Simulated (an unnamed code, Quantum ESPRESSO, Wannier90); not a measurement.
# zigzag In chain, bond 2.95 Å, width 1.2 Å: Wannier functions and conductance, part 2 of 5

How many channels does the wire offer, and does a small Wannier basis get them right? The wire: zigzag In chain, bond 2.95 Å, width 1.2 Å.

Quantum ESPRESSO 7.5 and Wannier90 3.1.0; plane-wave DFT, PBE, GBRV ultrasoft pseudopotentials; cross-check by the unnamed code with PAW datasets.

So far. Step 2 (SCF with pw.x): The run needed 12 iterations to bring the estimated error under 1e-07 Ry; the largest force on any atom, held or free, is 0.20 eV/Å.

## (4) Neighbour list from wannier90 -pp

Level of this step: maximally localised Wannier functions and ballistic conductance; plane-wave DFT, PBE, GBRV ultrasoft pseudopotentials (Wannier90).

The .win file sets projections and windows: states in the frozen window are kept exactly, the outer window gives room to disentangle.

wan.win

```
num_wann = 8
num_bands = 27
num_iter = 200
num_print_cycles = 20
conv_tol = 1e-8
conv_window = 5
guiding_centres = true
dis_num_iter = 1500
dis_conv_tol = 1e-8
dis_win_min = -12.6111
dis_win_max = 7.3889
dis_froz_max = -0.1111
search_shells = 120
fermi_energy = -1.6111

transport = true
transport_mode = bulk
one_dim_axis = z
dist_cutoff = 16.07
dist_cutoff_mode = one_dim
tran_win_min = -4.0
tran_win_max = 2.0
tran_energy_step = 0.02

bands_plot = true
bands_num_points = 96
begin kpoint_path
G 0.0 0.0 0.0 Z 0.0 0.0 0.5
end kpoint_path

begin projections
In:s;p
end projections

begin unit_cell_cart
ang
  9.0000000000 0.0000000000 0.0000000000
  0.0000000000 8.0000000000 0.0000000000
  0.0000000000 0.0000000000 5.3898051913
end unit_cell_cart

begin atoms_frac
  In -0.0666666667 0.0000000000 0.0000000000
  In 0.0666666667 0.0000000000 0.5000000000
end atoms_frac

mp_grid = 1 1 6
begin kpoints
  0.0 0.0 0.0000000000
  0.0 0.0 0.1666666667
  0.0 0.0 0.3333333333
  0.0 0.0 0.5000000000
  0.0 0.0 0.6666666667
  0.0 0.0 0.8333333333
end kpoints
```

Launch:

```bash
$ OMP_NUM_THREADS=1 wannier90.x -pp wan > wan.pp.log
```

Log:

```text
+---------------------------------------------------+
             |                                                   |
             |                   WANNIER90                       |
             |                                                   |
             +---------------------------------------------------+
             |                                                   |
             |        Welcome to the Maximally-Localized         |
             |        Generalized Wannier Functions code         |
             |                             |
             |                                                   |
             |                                                   |
             |  Wannier90 Developer Group:                       |
             |    Giovanni Pizzi    (EPFL)                       |
             |    Valerio Vitale    (Cambridge)                  |
             |    David Vanderbilt  (Rutgers University)         |
             |    Nicola Marzari    (EPFL)                       |
             |    Ivo Souza         (Universidad del Pais Vasco) |
             |    Arash A. Mostofi  (Imperial College London)    |
             |    Jonathan R. Yates (University of Oxford)       |
             |                                                   |
             |  For the full list of Wannier90 3.x authors,      |
             |  please check the code documentation and the      |
             |  README on the GitHub page of the code            |
             |                                                   |
             |                                                   |
             |  Please cite                                      |
             |                                                   |
             |  [ref] "Wannier90 as a community code:            |
             |        new features and applications",            |
             |        G. Pizzi et al., J. Phys. Cond. Matt. 32,  |
             |        165902 (2020).                             |
             |            |
             |                                                   |
             |  in any publications arising from the use of      |
             |  this code. For the method please cite            |
             |                                                   |
             |  [ref] "Maximally Localized Generalised Wannier   |
             |         Functions for Composite Energy Bands"     |
             |         N. Marzari and D. Vanderbilt              |
             |         Phys. Rev. B 56 12847 (1997)              |
             |                                                   |
             |  [ref] "Maximally Localized Wannier Functions     |
             |         for Entangled Energy Bands"               |
             |         I. Souza, N. Marzari and D. Vanderbilt    |
             |         Phys. Rev. B 65 035109 (2001)             |
             |                                                   |
             |                                                   |
             | Copyright (c) 1996-2020                           |
             |        The Wannier90 Developer Group and          |
             |        individual contributors                    |
             |                                                   |
             |      Release: 3.1.0        5th March    2020      |
             |                                                   |
             | This program is free software; you can            |
             | redistribute it and/or modify it under the terms  |
             | of the GNU General Public License as published by |
             | the Free Software Foundation; either version 2 of |
             | the License, or (at your option) any later version|
             |                                                   |
             | This program is distributed in the hope that it   |
             | will be useful, but WITHOUT ANY WARRANTY; without |
             | even the implied warranty of MERCHANTABILITY or   |
             | FITNESS FOR A PARTICULAR PURPOSE. See the GNU     |
             | General Public License for more details.          |
             |                                                   |
             | You should have received a copy of the GNU General|
             | Public License along with this program; if not,   |
             | write to the Free Software Foundation, Inc.,      |
             | 675 Mass Ave, Cambridge, MA 02139, USA.           |
             |                                                   |
             +---------------------------------------------------+
[date or host left out]
             +---------------------------------------------------+

 ******************************************************************************
 * -> Using CODATA 2006 constant values                                       *
 *    (                      *
 * -> Using Bohr value from CODATA                                            *
 ******************************************************************************

 Running in serial (with parallel executable)

                                    ------
                                    SYSTEM
                                    ------

                              Lattice Vectors (Ang)
                    a_1     9.000000   0.000000   0.000000
                    a_2     0.000000   8.000000   0.000000
                    a_3     0.000000   0.000000   5.389805

                   Unit Cell Volume:     388.06597  (Ang^3)

                        Reciprocal-Space Vectors (Ang^-1)
                    b_1     0.698132   0.000000   0.000000
                    b_2     0.000000   0.785398   0.000000
                    b_3     0.000000   0.000000   1.165754

 *----------------------------------------------------------------------------*
 |   Site       Fractional Coordinate          Cartesian Coordinate (Ang)     |
 +----------------------------------------------------------------------------+
 | In   1  -0.06667   0.00000   0.00000   |   -0.60000   0.00000   0.00000    |
 | In   2   0.06667   0.00000   0.50000   |    0.60000   0.00000   2.69490    |
 *----------------------------------------------------------------------------*
                                ------------
                                K-POINT GRID
                                ------------

             Grid size =  1 x  1 x  6      Total points =    6

 *---------------------------------- MAIN ------------------------------------*
 |  Number of Wannier Functions               :                 8             |
[...]
|  Use phases for initial projections        :                 F             |
 |  Iterations before starting guiding centres:                 0             |
 |  Iterations between using guiding centres  :                 1             |
 *----------------------------------------------------------------------------*
 *------------------------------- DISENTANGLE --------------------------------*
 |  Using band disentanglement                :                 T             |
 |  Total number of iterations                :              1500             |
 |  Mixing ratio                              :             0.500             |
 |  Convergence tolerence                     :         1.000E-08             |
 |  Convergence window                        :                 3             |
 *----------------------------------------------------------------------------*
 *-------------------------------- PLOTTING ----------------------------------*
 |  Plotting interpolated bandstructure       :                 T             |
 |   Number of K-path sections                :                 1             |
 |   Divisions along first K-path section     :                96             |
 |   Output format                            :           gnuplot             |
 |   Output mode                              :               s-k             |
 *----------------------------------------------------------------------------*
 |   K-space path sections:                                                   |
 |    From: G       0.000  0.000  0.000     To: Z       0.000  0.000  0.500   |
 *----------------------------------------------------------------------------*
 *------------------------------- TRANSPORT ----------------------------------*
 |  Transport mode                            :              bulk             |
 |   Hamiltonian from external files          :                 F             |
 |   System extended in                       :                 z             |
 |   Centre of the unit cell to which WF are translated (fract. coords):      |
 |                                       0.000000,    0.000000,    0.000000   |
 |  Fermi energy (eV)                         :            -1.611             |
 *----------------------------------------------------------------------------*

 *---------------------------------- K-MESH ----------------------------------*
 +----------------------------------------------------------------------------+
 |                    Distance to Nearest-Neighbour Shells                    |
 |                    ------------------------------------                    |
 |          Shell             Distance (Ang^-1)          Multiplicity         |
 |          -----             -----------------          ------------         |
 |             1                   0.194292                      2            |
 |             2                   0.388585                      2            |
 |             3                   0.582877                      2            |
 |             4                   0.698132                      2            |
 |             5                   0.724664                      4            |
 |             6                   0.777169                      2            |
 |             7                   0.785398                      2            |
 |             8                   0.798991                      4            |
 |             9                   0.809073                      4            |
 |            10                   0.876270                      4            |
 |            11                   0.909469                      4            |
 |            12                   0.971461                      2            |
 |            13                   0.978057                      4            |
 |            14                   1.044691                      4            |
 |            15                   1.050827                      4            |
 |            16                   1.068638                      8            |
[...]
|           113                   2.438663                      8            |
 |           114                   2.452040                      8            |
 |           115                   2.457446                      4            |
 |           116                   2.460239                      4            |
 |           117                   2.465115                      8            |
 |           118                   2.481057                      4            |
 |           119                   2.487979                      8            |
 |           120                   2.497242                      4            |
 +----------------------------------------------------------------------------+
 | The b-vectors are chosen automatically                                     |
 | SVD found small singular value, Rejecting this shell and trying the next   |
 | The following shells are used:   1,  4,  7                                 |
 +----------------------------------------------------------------------------+
 |                        Shell   # Nearest-Neighbours                        |
 |                        -----   --------------------                        |
 |                          1               2                                 |
 |                          4               2                                 |
 |                          7               2                                 |
 +----------------------------------------------------------------------------+
 | Completeness relation is fully satisfied [Eq. (B1), PRB 56, 12847 (1997)]  |
 +----------------------------------------------------------------------------+
 |                  b_k Vectors (Ang^-1) and Weights (Ang^2)                  |
 |                  ----------------------------------------                  |
 |            No.         b_k(x)      b_k(y)      b_k(z)        w_b           |
 |            ---        --------------------------------     --------        |
 |             1         0.000000    0.000000    0.194292    13.245212        |
 |             2         0.000000    0.000000   -0.194292    13.245212        |
 |             3         0.698132    0.000000    0.000000     1.025877        |
 |             4        -0.698132    0.000000    0.000000     1.025877        |
 |             5         0.000000    0.785398    0.000000     0.810569        |
 |             6         0.000000   -0.785398    0.000000     0.810569        |
 +----------------------------------------------------------------------------+
 |                           b_k Directions (Ang^-1)                          |
 |                           -----------------------                          |
 |            No.           x           y           z                         |
 |            ---        --------------------------------                     |
 |             1         0.000000    0.000000    0.194292                     |
 |             2         0.698132    0.000000    0.000000                     |
 |             3         0.000000    0.785398    0.000000                     |
 +----------------------------------------------------------------------------+

 *============================================================================*

 Starting a new Wannier90 calculation ...

 Exiting... wan.nnkp written.
```

## (5) Overlaps and projections

pw2wannier90.x computes the overlaps between neighbouring k-points and the projections.

wan.p2w.in

```
&inputpp
  prefix = 'nscf'
  outdir = './out'
  seedname = 'wan'
  write_mmn = .true.
  write_amn = .true.
  write_unk = .false.
/
```

Launch:

```bash
$ OMP_NUM_THREADS=1 mpirun -n 2 pw2wannier90.x -in wan.p2w.in > wan.p2w.out
```

Log:

```text
[banner, memory and clock lines left out]
Program PW2WANNIER v.7.5 starts

          URL

     Reading nscf_save data

     ./out/nscf.save/

     IMPORTANT: XC functional enforced from input :
     Exchange-correlation= PBE
                           (   1   4   3   4   0   0   0)
     Any further DFT definition will be discarded
     Please, verify this is what you really want

     Check: negative core charge=   -0.000001

     negative rho (up, down):  2.242E-03 0.000E+00
     Reading collected, re-writing distributed wavefunctions

      Spin CASE ( default = unpolarized )

  Wannier mode is: standalone

  -----------------
  *** Reading nnkp
  -----------------

  Checking info from wannier.nnkp file

  - Real lattice is ok
  - Reciprocal lattice is ok
  - K-points are ok
  - Number of wannier functions is ok (  8)
  - All guiding functions are given

  Projections:
   -0.066670    0.000000    0.000000  0  1  1    1.000000
   -0.066670    0.000000    0.000000  1  1  1    1.000000
   -0.066670    0.000000    0.000000  1  2  1    1.000000
   -0.066670    0.000000    0.000000  1  3  1    1.000000
    0.066670    0.000000    0.299434  0  1  1    1.000000
    0.066670    0.000000    0.299434  1  1  1    1.000000
    0.066670    0.000000    0.299434  1  2  1    1.000000
    0.066670    0.000000    0.299434  1  3  1    1.000000

  Reading data about k-point neighbours

  All neighbours are found

  Opening pp-files

  *** Compute  A projections

  Number of local k points =        6
       1       2       3       4       5       6
  AMN calculated

  ---------------
  *** Compute  M
  ---------------

  Number of local k points =        6
       1       2       3       4       5       6
  MMN calculated

  *** Orbital terms are not computed

  *** SHC terms are not computed

  ----------------
  *** Write bands
  ----------------

  *** Plot info is not printed

  *** Parity info is not printed

  ------------
  *** Stop pp
  ------------

     Internal routines:
```

(Continued in part 3 of 5.)

[Logs are printed without paths, hosts, clocks, repeated set-up lines and the standing remarks that a program may print on its own settings, such as how far it seeks lower states.]

[Hosts, paths, dates, database ids (printed as entryN), source tags and the programs' standing remarks are cut or masked in the printed files.]

[Maps of the electrostatic potential energy from the unnamed code leave out the sawtooth potential of an applied field or a dipole correction, so their vacuum need not be flat; planar profiles and work functions include it.]
